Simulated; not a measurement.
# 1T-VS2 bilayer (AA) in a perpendicular field, part 3 of 3

Aim: how the 1T-VS2 bilayer (AA) screens a field along its normal, and what the field does to its bands. A positive field points along +c.

Plane-wave DFT, PBE-D3(BJ), built-in PAW.

So far. Step 7 (Single point, field 0.2 V/Å): The dipole is 0.100 e·Å. Step 8 (Atoms held, field 0.3 V/Å): The dipole is 0.150 e·Å.

### 9. Response, atoms held

This step: plane-wave DFT, PBE-D3(BJ), built-in PAW; response to a field along the normal, atoms held.

The dipoles give the slope, and the difference of two potentials shows where the field is screened.

This step gave:

| Property | Result |
| --- | --- |
| equivalent conductor thickness p/(ε₀AE) | 10.65 Å |
| distance between the outer atoms | 8.598 Å |

Dipole of the cell against applied field:

```
applied field (V/Å)  dipole of the cell (e·Å)
             -0.050                   -0.0251
              0.000                    4.8e-7
              0.050                    0.0251
              0.100                    0.0501
              0.200                     0.100
              0.300                     0.150
```

Local field over the applied field, running mean. From the potentials at -0.05 and 0.05 V/Å; running mean over 2.5 Å. Local field over applied field against z:

```
z (Å)  local field over applied field
  4.5                           0.999
  5.0                           0.997
  5.5                           0.990
  6.0                           0.971
  6.5                           0.923
  7.0                           0.820
  7.5                           0.663
  8.0                           0.487
  8.5                           0.308
  9.0                           0.159
  9.5                          0.0690
 10.0                          0.0323
 10.5                          0.0162
 11.0                          0.0136
 11.5                          0.0106
 12.0                         0.00311
 12.5                        -0.00275
 13.0                        -0.00495
 13.5                        -0.00500
 14.0                        -0.00355
 14.5                         0.00196
 15.0                         0.00892
 15.5                          0.0137
 16.0                          0.0148
 16.5                          0.0282
 17.0                          0.0579
 17.5                           0.136
 18.0                           0.275
 18.5                           0.452
 19.0                           0.629
 19.5                           0.792
 20.0                           0.907
 20.5                           0.965
 21.0                           0.988
 21.5                           0.996
 22.0                           0.999
```

The induced electron density oscillates, so the rows of the table below give means over windows of 1 Å about each position, cut where the curve ends. Its maxima inside the range that stand out by 2 % of the span (Å: e/Å³ per V/Å): 8.0: 0.00370, 9.2: 0.00106, 10.5: 5.2e-4, 11.2: 3.3e-4, 15.8: 1.8e-4, 16.6: 8.2e-4, 17.7: -7.8e-4. Its minima: 8.9: 7.8e-4, 10.0: -8.2e-4, 10.8: -1.8e-4, 15.4: -3.3e-4, 16.1: -5.2e-4, 17.4: -0.00106, 18.6: -0.00370.

Electrons, planar mean, per unit field. Table of induced electron density by z; means over each step:

```
z (Å)  induced electron density (e/Å³ per V/Å)
    5                                   1.7e-5
    6                                   1.6e-4
    7                                  0.00113
    8                                  0.00314
    9                                  0.00107
   10                                  -1.7e-4
   11                                   1.5e-4
   12                                   5.3e-5
   13                                   7.7e-6
   14                                  -6.1e-7
   15                                  -1.7e-4
   16                                   2.7e-5
   17                                  -2.8e-4
   18                                 -0.00191
   19                                 -0.00262
   20                                  -5.3e-4
   21                                  -6.7e-5
   22                                  -7.1e-6
```

By hand: between -0.05 and 0.05 V/Å the dipole changes by 0.05011 e·Å, a slope of 0.5011 e·Å²/V. A perfect conductor of thickness t has p = ε₀AEt, so t = 180.95 × 0.5011 / 8.519 = 10.64 Å (e/ε₀ = 180.95 V·Å, A in Å²).

The induced dipole is that of a conductor 10.65 Å thick.

### 10. Field on, atoms free, field 0.1 V/Å

This step: plane-wave DFT, PBE-D3(BJ), built-in PAW.

Now the atoms may follow the field. A weak field makes forces of meV/Å to tens of meV/Å, so the force tolerance is set well below the usual one.

The input, input.yaml:

```yaml
crystal:
  lattice:
    - [3.1363429945, 0.0, 0.0]
    - [-1.5681714973, 2.7161527082, 0.0]
    - [0.0, 0.0, 26.5984521414]
  atoms:
    - { symbol: S, position: [0.6666666667, 0.3333333333, 0.3383655542] }
    - { symbol: V, position: [0.0, 0.0, 0.3943111883] }
    - { symbol: S, position: [0.3333333333, 0.6666666667, 0.4492247402] }
    - { symbol: S, position: [0.6666666667, 0.3333333333, 0.5507752598] }
    - { symbol: V, position: [0.0, 0.0, 0.6056888117] }
    - { symbol: S, position: [0.3333333333, 0.6666666667, 0.6616344458] }
kpoints:
  mp_grid: { grid: [12, 12, 1] }
hamiltonian:
  xc: pbe
  dispersion: d3bj
scf:
  occupations: { method: fermi_dirac, width: 0.02585 }
  convergence: { dr2_threshold: 1.0e-10 }
efield:
  axis: 3
  dipole_correction: true
  ramp_position: 0.97
  ramp_width: 0.06
  amplitude: 0.1
relax:
  f_tol: 0.001
  max_steps: 60
output:
  write_potential: true
  write_density: true
  volumetric_format: npy
```

Run with:

```
$ dft run input.yaml --threads 4 --pin off --max-ram 6144MiB --backend cpu --events-out ev --progress --plain --runs-dir out
```

Numbers of over 12 decimals in the logs are rounded to 6 here.

Output:

```text
[...]
Crystal: 6 atoms, lattice volume = 226.587 Å³
Basis set: ecut = 420 eV, 4397 PW (Γ), exchange–correlation on 48×48×360 points (8 copies of the dense FFT grid, shifted against one another)
Bands: 31, of which v1, the nominal top of the filled ones, is band 25 counted from 1 (24 counted from 0)
Symmetry: 6 space group operations
k-points: 19 of 144 (time reversal used)
[...]
SCF iter   1: F=—  HF=-9441.547174 eV  |F-HF|=—  |Δ(HF+E_count)|=         —  Δρ=3.65e-2  dr2=3.84e0  ethr=3.10e-3  p=0.051 e·Å  D=4.08e-2 V/Å  ΔV_dip=-1.09 eV  dr2_dipole=1.05e-4  V_vac-E_F(+/−)=7.69/6.36 eV  ⟨swp⟩=9.7  Hψ=3094  notcnv=0
[...]
SCF iter  12: F=-9440.386371 eV  HF=-9440.386371 eV  |F-HF|=1.56e-10  |Δ(HF+E_count)|=   1.32e-9  Δρ=1.22e-7  dr2=5.74e-11  ethr=1.00e-12  p=0.050 e·Å  D=3.99e-2 V/Å  ΔV_dip=-1.06 eV  dr2_dipole=3.10e-12  V_vac-E_F(+/−)=6.18/4.83 eV  ⟨swp⟩=5.7  Hψ=3366  notcnv=0
SCF 1 converged in 12 iterations: F = -9440.386371 eV  dr2 = 5.74e-11
[...]
relax step   1: F+E_penalty+E_count = -9440.38637085 eV  Δ(F+E_penalty+E_count) = +0.000e0 eV  max|allowed force component| = 1.419e-2 eV/Å  Δτ_max = 0.0000 Å  (12 SCF iters, accepted)
[...]
SCF iter   8: F=-9440.386373 eV  HF=-9440.386373 eV  |F-HF|=1.25e-9  |Δ(HF+E_count)|=   7.55e-9  Δρ=1.12e-7  dr2=2.30e-11  ethr=1.00e-12  p=0.050 e·Å  D=4.00e-2 V/Å  ΔV_dip=-1.06 eV  dr2_dipole=5.82e-15  V_vac-E_F(+/−)=6.18/4.83 eV  ⟨swp⟩=8.3  Hψ=3465  notcnv=0
SCF 2 converged in 8 iterations: F = -9440.386373 eV  dr2 = 2.30e-11
relax step   2: F+E_penalty+E_count = -9440.38637321 eV  Δ(F+E_penalty+E_count) = -2.366e-6 eV  max|allowed force component| = 5.812e-3 eV/Å  Δτ_max = 0.0086 Å  (8 SCF iters, accepted)
SCF iter   1: F=—  HF=-9440.386386 eV  |F-HF|=—  |Δ(HF+E_count)|=         —  Δρ=3.43e-4  dr2=3.54e-4  ethr=6.67e-6  p=0.050 e·Å  D=4.00e-2 V/Å  ΔV_dip=-1.06 eV  dr2_dipole=2.21e-8  V_vac-E_F(+/−)=6.18/4.83 eV  ⟨swp⟩=2.1  Hψ=1301  notcnv=0  defer=18
[...]
SCF iter   8: F=-9440.386398 eV  HF=-9440.386398 eV  |F-HF|=4.31e-10  |Δ(HF+E_count)|=   2.78e-9  Δρ=6.91e-8  dr2=1.22e-11  ethr=1.00e-12  p=0.050 e·Å  D=3.99e-2 V/Å  ΔV_dip=-1.06 eV  dr2_dipole=1.98e-15  V_vac-E_F(+/−)=6.18/4.83 eV  ⟨swp⟩=7.6  Hψ=3229  notcnv=0
SCF 3 converged in 8 iterations: F = -9440.386398 eV  dr2 = 1.22e-11
relax step   3: F+E_penalty+E_count = -9440.38639770 eV  Δ(F+E_penalty+E_count) = -2.449e-5 eV  max|allowed force component| = 2.669e-3 eV/Å  Δτ_max = 0.0046 Å  (8 SCF iters, accepted)
SCF iter   1: F=—  HF=-9440.386244 eV  |F-HF|=—  |Δ(HF+E_count)|=         —  Δρ=5.78e-6  dr2=1.29e-7  ethr=7.73e-10  p=0.050 e·Å  D=3.99e-2 V/Å  ΔV_dip=-1.06 eV  dr2_dipole=6.62e-12  V_vac-E_F(+/−)=6.18/4.83 eV  ⟨swp⟩=3.3  Hψ=1838  notcnv=0  defer=18
[...]
SCF iter   5: F=-9440.386398 eV  HF=-9440.386398 eV  |F-HF|=5.64e-11  |Δ(HF+E_count)|=  6.17e-10  Δρ=8.22e-8  dr2=2.01e-11  ethr=1.00e-12  p=0.050 e·Å  D=3.99e-2 V/Å  ΔV_dip=-1.06 eV  dr2_dipole=1.71e-14  V_vac-E_F(+/−)=6.18/4.83 eV  ⟨swp⟩=7.2  Hψ=3170  notcnv=0
SCF 4 converged in 5 iterations: F = -9440.386398 eV  dr2 = 2.01e-11
relax step   4: F+E_penalty+E_count = -9440.38639797 eV  Δ(F+E_penalty+E_count) = -2.692e-7 eV  max|allowed force component| = 8.071e-4 eV/Å  Δτ_max = 0.0001 Å  (5 SCF iters, accepted)
[...]
the band table was solved once a step of the walk had ended and its energy, with any forces and stress, was formed, with the checks that follow a solve (3162 applications of the Hamiltonian). They found nothing against the state; the energy, forces and stress were not computed again (output.eigenvalues in the input reference)
SCF converged after 5 iterations
Free energy (F): -9440.386398 eV
[...]
Internal energy: -9440.378951 eV  (E = F + TS)
E sigma→0 (E₀):  -9440.382674 eV
Entropy (-TS):   -0.007447 eV (-1.241 meV/atom)
Fermi energy:    1.156813 eV
Dipole field:    D = 0.039943 V/Å  (p = 0.050016 e·Å, saw-weighted, corrected)
Work function:   not extracted (applied field tilts the vacuum); planar V_es + V_field profile in the machine report
[...]
--- Forces (eV/Å), atoms counted from 1 ---
  atom   1  S     -0.00000000     0.00000000    -0.00031865
  atom   2  V     -0.00000000    -0.00000000     0.00072612
  atom   3  S      0.00000000    -0.00000000    -0.00040853
  atom   4  S     -0.00000000    -0.00000000     0.00044953
  atom   5  V      0.00000000     0.00000000    -0.00080702
  atom   6  S      0.00000000     0.00000000     0.00035892
  max |Σ_I F_I| component: 3.76e-7 eV/Å
--- Band table (eV; the first three rows and the last of 19) ---
  k-point 0: bands = [... 21 lower, 1.0598, 1.0684, 1.0684, 1.1287, 1.6375, 1.6375, 1.7494, 1.7494, ... 2 higher]
  k-point 1: bands = [... 21 lower, 0.4894, 0.6821, 0.7344, 1.0908, 1.3950, 1.8946, 1.9530, 2.0345, ... 2 higher]
  k-point 2: bands = [... 21 lower, 0.0475, 0.1964, 0.2775, 0.9701, 1.2068, 2.0587, 2.2514, 2.3431, ... 2 higher]
  k-point 18: bands = [... 21 lower, -1.9685, -1.7510, -1.7332, 2.0516, 2.0531, 2.1762, 2.1822, 2.3266, ... 2 higher]
--- Relaxed structure (4 steps of the walk, 4 accepted, 0 SCFs on fresh bases) ---
  F+E_penalty+E_count = -9440.38639797 eV   max|allowed force component| = 8.071e-4 eV/Å
  atoms:
    - { symbol: S, position: [0.666667, 0.333333, 0.338205] }
    - { symbol: V, position: [0, 0, 0.394182] }
    - { symbol: S, position: [0.333333, 0.666667, 0.449087] }
    - { symbol: S, position: [0.666667, 0.333333, 0.550916] }
    - { symbol: V, position: [0, 0, 0.605817] }
    - { symbol: S, position: [0.333333, 0.666667, 0.661792] }
```

Run time: 5.7 s. Hardware: 4 threads of Intel Xeon 6975P-C (Granite Rapids), shared host; peak memory 0.57 GiB.

No atom moved by 0.005 Å in the relaxation.

This step gave:

```
energy at zero smearing : -9440.3827 eV
dipole along the normal : 0.05002 e·Å
```

The relaxation took 4 steps and lowered the energy by 2.7e-5 eV; the largest force on the free atoms ends at 8.1e-4 eV/Å.

The dipole is 0.0500 e·Å.

### 11. Relaxing in the field, field -0.1 V/Å

The opposite sign, again from the field-free geometry; the difference of the two cancels what relaxes without a field.

Edit input.yaml of step 10 so:

```diff
@@ -25,3 +25,3 @@
   ramp_width: 0.06
-  amplitude: 0.1
+  amplitude: -0.1
 relax:
```

Output:

```text
[...]
Crystal: 6 atoms, lattice volume = 226.587 Å³
Basis set: ecut = 420 eV, 4397 PW (Γ), exchange–correlation on 48×48×360 points (8 copies of the dense FFT grid, shifted against one another)
Bands: 31, of which v1, the nominal top of the filled ones, is band 25 counted from 1 (24 counted from 0)
Symmetry: 6 space group operations
k-points: 19 of 144 (time reversal used)
[...]
F+E_penalty+E_count = -9440.38639797 eV   max|allowed force component| = 8.071e-4 eV/Å
  atoms:
    - { symbol: S, position: [0.666667, 0.333333, 0.338208] }
    - { symbol: V, position: [0, 0, 0.394183] }
    - { symbol: S, position: [0.333333, 0.666667, 0.449084] }
    - { symbol: S, position: [0.666667, 0.333333, 0.550913] }
    - { symbol: V, position: [0, 0, 0.605818] }
    - { symbol: S, position: [0.333333, 0.666667, 0.661795] }
[key lines of the parts left out:]
SCF converged after 5 iterations
Free energy (F): -9440.386398 eV
Fermi energy:    1.156813 eV
Dipole field:    D = -0.039943 V/Å  (p = -0.050016 e·Å, saw-weighted, corrected)
```

Wall time 5.9 s (4 threads); peak memory 0.57 GiB.

Hardly anything moved in the relaxation; the energy changed by under 0.2 meV an atom.

Numbers from this step:

- dipole along the normal: -0.05002 e·Å

The relaxation took 4 steps and lowered the energy by 2.7e-5 eV; the largest force on the free atoms ends at 8.1e-4 eV/Å.

The dipole is -0.0500 e·Å.

### 12. Response, atoms relaxed

This step: plane-wave DFT, PBE-D3(BJ), built-in PAW; response to a field along the normal, atoms relaxed.

The same analysis on the two relaxed runs holds the ionic part too; their mesh is coarser, so small differences from the held value can come from that.

Numbers from this step:

```
equivalent conductor thickness p/(ε₀AE) : 10.62 Å
distance between the outer atoms        : 8.607 Å
```

Dipole of the cell against applied field:

```
applied field (V/Å)  dipole of the cell (e·Å)
            -0.1000                   -0.0500
             0.1000                    0.0500
```

Local field over the applied field, running mean. From the potentials at -0.1 and 0.1 V/Å; running mean over 2.5 Å. The local field over applied field by z:

```
z (Å)  local field over applied field
  4.5                           0.999
  5.0                           0.997
  5.5                           0.990
  6.0                           0.971
  6.5                           0.922
  7.0                           0.816
  7.5                           0.661
  8.0                           0.487
  8.5                           0.308
  9.0                           0.158
  9.5                          0.0719
 10.0                          0.0378
 10.5                          0.0175
 11.0                          0.0124
 11.5                          0.0112
 12.0                         0.00732
 12.5                         0.00250
 13.0                         0.00472
 13.5                         0.00463
 14.0                         0.00255
 14.5                         0.00646
 15.0                          0.0105
 15.5                          0.0125
 16.0                          0.0152
 16.5                          0.0333
 17.0                          0.0618
 17.5                           0.137
 18.0                           0.275
 18.5                           0.452
 19.0                           0.628
 19.5                           0.789
 20.0                           0.906
 20.5                           0.964
 21.0                           0.987
 21.5                           0.996
 22.0                           0.999
```

Electrons, planar mean, per unit field. The induced electron density by z:

```
z (Å)  induced electron density (e/Å³ per V/Å)
  4.5                                   4.4e-6
  5.0                                   1.4e-5
  5.5                                   4.4e-5
  6.0                                   1.3e-4
  6.5                                   3.8e-4
  7.0                                  0.00102
  7.5                                  0.00238
  8.0                                  0.00381
  8.5                                  0.00221
  9.0                                   9.1e-4
  9.5                                   5.6e-4
 10.0                                  -5.9e-4
 10.5                                   3.9e-4
 11.0                                  -4.2e-4
 11.5                                   5.8e-5
 12.0                                  -2.7e-5
 12.5                                   1.3e-4
 13.0                                   8.3e-5
 13.5                                  -5.3e-5
 14.0                                  -1.6e-4
 14.5                                   5.4e-5
 15.0                                  -6.8e-5
 15.5                                   1.6e-4
 16.0                                  -5.7e-5
 16.5                                   6.0e-4
 17.0                                  -2.7e-4
 17.5                                 -0.00102
 18.0                                 -0.00164
 18.5                                 -0.00381
 19.0                                 -0.00273
 19.5                                 -0.00121
 20.0                                  -4.6e-4
 20.5                                  -1.6e-4
 21.0                                  -5.5e-5
 21.5                                  -1.8e-5
 22.0                                  -5.6e-6
```

The induced dipole is that of a conductor 10.62 Å thick.

### 13. Varying the input

This step: plane-wave DFT, PBE-D3(BJ), built-in PAW.

A run with a changed input: it repeats the earlier run at 0.05 V/Å with efield.dipole_correction from true to false.

Edit input.yaml of step 11 so:

```diff
@@ -13,3 +13,6 @@
 kpoints:
-  mp_grid: { grid: [12, 12, 1] }
+  mp_grid: { grid: [18, 18, 1] }
+  band_path:
+    path: [[0, 0, 0], [0.5, 0, 0], [0.33333333, 0.33333333, 0], [0, 0, 0]]
+    npoints: 16
 hamiltonian:
@@ -22,9 +25,6 @@
   axis: 3
-  dipole_correction: true
+  dipole_correction: false
   ramp_position: 0.97
   ramp_width: 0.06
-  amplitude: -0.1
-relax:
-  f_tol: 0.001
-  max_steps: 60
+  amplitude: 0.05
 output:
```

Output:

```text
[...]
Crystal: 6 atoms, lattice volume = 226.587 Å³
Basis set: ecut = 420 eV, 4397 PW (Γ)
Bands: 31, of which v1, the nominal top of the filled ones, is band 25 counted from 1 (24 counted from 0)
Symmetry: 6 space group operations
k-points: 37 of 324 (time reversal used)
[...]
SCF iter   1: F=—  HF=-9440.436430 eV  |F-HF|=—  |Δ(HF+E_count)|=         —  Δρ=1.30e-2  dr2=4.16e0  ethr=1.77e-3  p=-0.000 e·Å  V_vac-E_F(+/−)=6.03/4.82 eV  ⟨swp⟩=8.5  Hψ=5685  notcnv=0  defer=1
[...]
SCF iter  10: F=-9440.384656 eV  HF=-9440.384656 eV  |F-HF|=4.73e-11  |Δ(HF+E_count)|=  6.77e-10  Δρ=1.26e-7  dr2=4.02e-11  ethr=1.00e-12  p=0.042 e·Å  V_vac-E_F(+/−)=6.05/4.93 eV  ⟨swp⟩=8.7  Hψ=3558  notcnv=0
SCF 1 converged in 10 iterations: F = -9440.384656 eV  dr2 = 4.02e-11
[...]
SCF converged after 10 iterations
Free energy (F): -9440.384656 eV
[...]
Internal energy: -9440.375772 eV  (E = F + TS)
E sigma→0 (E₀):  -9440.380214 eV
Entropy (-TS):   -0.008884 eV (-1.481 meV/atom)
Fermi energy:    1.177339 eV
Dipole field:    D = 0.033370 V/Å  (p = 0.041786 e·Å, saw-weighted)
Work function:   not extracted (applied field tilts the vacuum); planar V_es + V_field profile in the machine report
[...]
--- Band table (eV; the first three rows and the last of 37) ---
  k-point 0: bands = [... 21 lower, 1.0597, 1.0682, 1.0682, 1.1290, 1.6304, 1.6304, 1.7444, 1.7444, ... 2 higher]
  k-point 1: bands = [... 21 lower, 0.7882, 0.8501, 0.8889, 1.1065, 1.4535, 1.8125, 1.8302, 1.9023, ... 2 higher]
  k-point 2: bands = [... 21 lower, 0.1549, 0.5059, 0.5708, 1.0660, 1.3388, 1.9510, 2.0725, 2.1546, ... 2 higher]
  k-point 36: bands = [... 21 lower, -1.9750, -1.7497, -1.7363, 2.0507, 2.0515, 2.1757, 2.1815, 2.3283, ... 2 higher]
```

Elapsed: 5.1 s, on 4 threads; peak memory 0.68 GiB.

```
                     quantity  this run  earlier run  difference
dipole along the normal (e·Å)   0.04179      0.02506       0.017
```

With the dipole correction off, the periodic images add a field of their own to the typed one.

It moves by +0.0167 e·Å.

These numbers are not those of the isolated slab.

### 14. Varying the input

An input spoilt on purpose, to show how the run answers: it repeats the earlier run at 0.05 V/Å with efield.amplitude from 0.05 to 0 and efield.dipole_correction from true to false, and scf.max_iter set to 60.

Edit input.yaml of step 13 so:

```diff
@@ -23,2 +23,3 @@
   convergence: { dr2_threshold: 1.0e-10 }
+  max_iter: 60
 efield:
@@ -28,3 +29,3 @@
   ramp_width: 0.06
-  amplitude: 0.05
+  amplitude: 0
 output:
```

Output:

```text
Error: invalid value for `efield.amplitude`: is zero with dipole_correction: false — the section would apply nothing; set a non-zero amplitude, enable dipole_correction, or remove the block
```

Run time: 0.02 s. Hardware: 4 threads; peak memory 0.037 GiB.

The input was rejected at the start.

The program's message: “Error: invalid value for `efield.amplitude`: is zero with dipole_correction: false — the section would apply nothing; set a non-zero amplitude, enable dipole_correction, or remove the block”

The fault put into the input: a field block that applies nothing.

### 15. Outcome

```json
{
 "gap without field": "none",
 "work function, upper face": "5.51 eV",
 "equivalent conductor thickness, atoms held": "10.6 Å",
 "equivalent conductor thickness, atoms relaxed": "10.6 Å"
}
```

The induced dipole equals that of a perfect conductor 10.65 Å thick, while the outer atoms lie 8.60 Å apart. There is no gap over 0.03 eV, with or without the field. The first relaxation ran with spin and lost its moment, and the later runs have none; other magnetic states were not tried.

[Logs are printed without paths, hosts, clocks, repeated set-up lines and the standing remarks that a program may print on its own settings, such as how far it seeks lower states.]

[Hosts, paths, dates, database ids (printed as entryN), source tags and the programs' standing remarks are cut or masked in the printed files.]

[Maps of the electrostatic potential energy from the program leave out the sawtooth potential of an applied field or a dipole correction, so their vacuum need not be flat; planar profiles and work functions include it.]
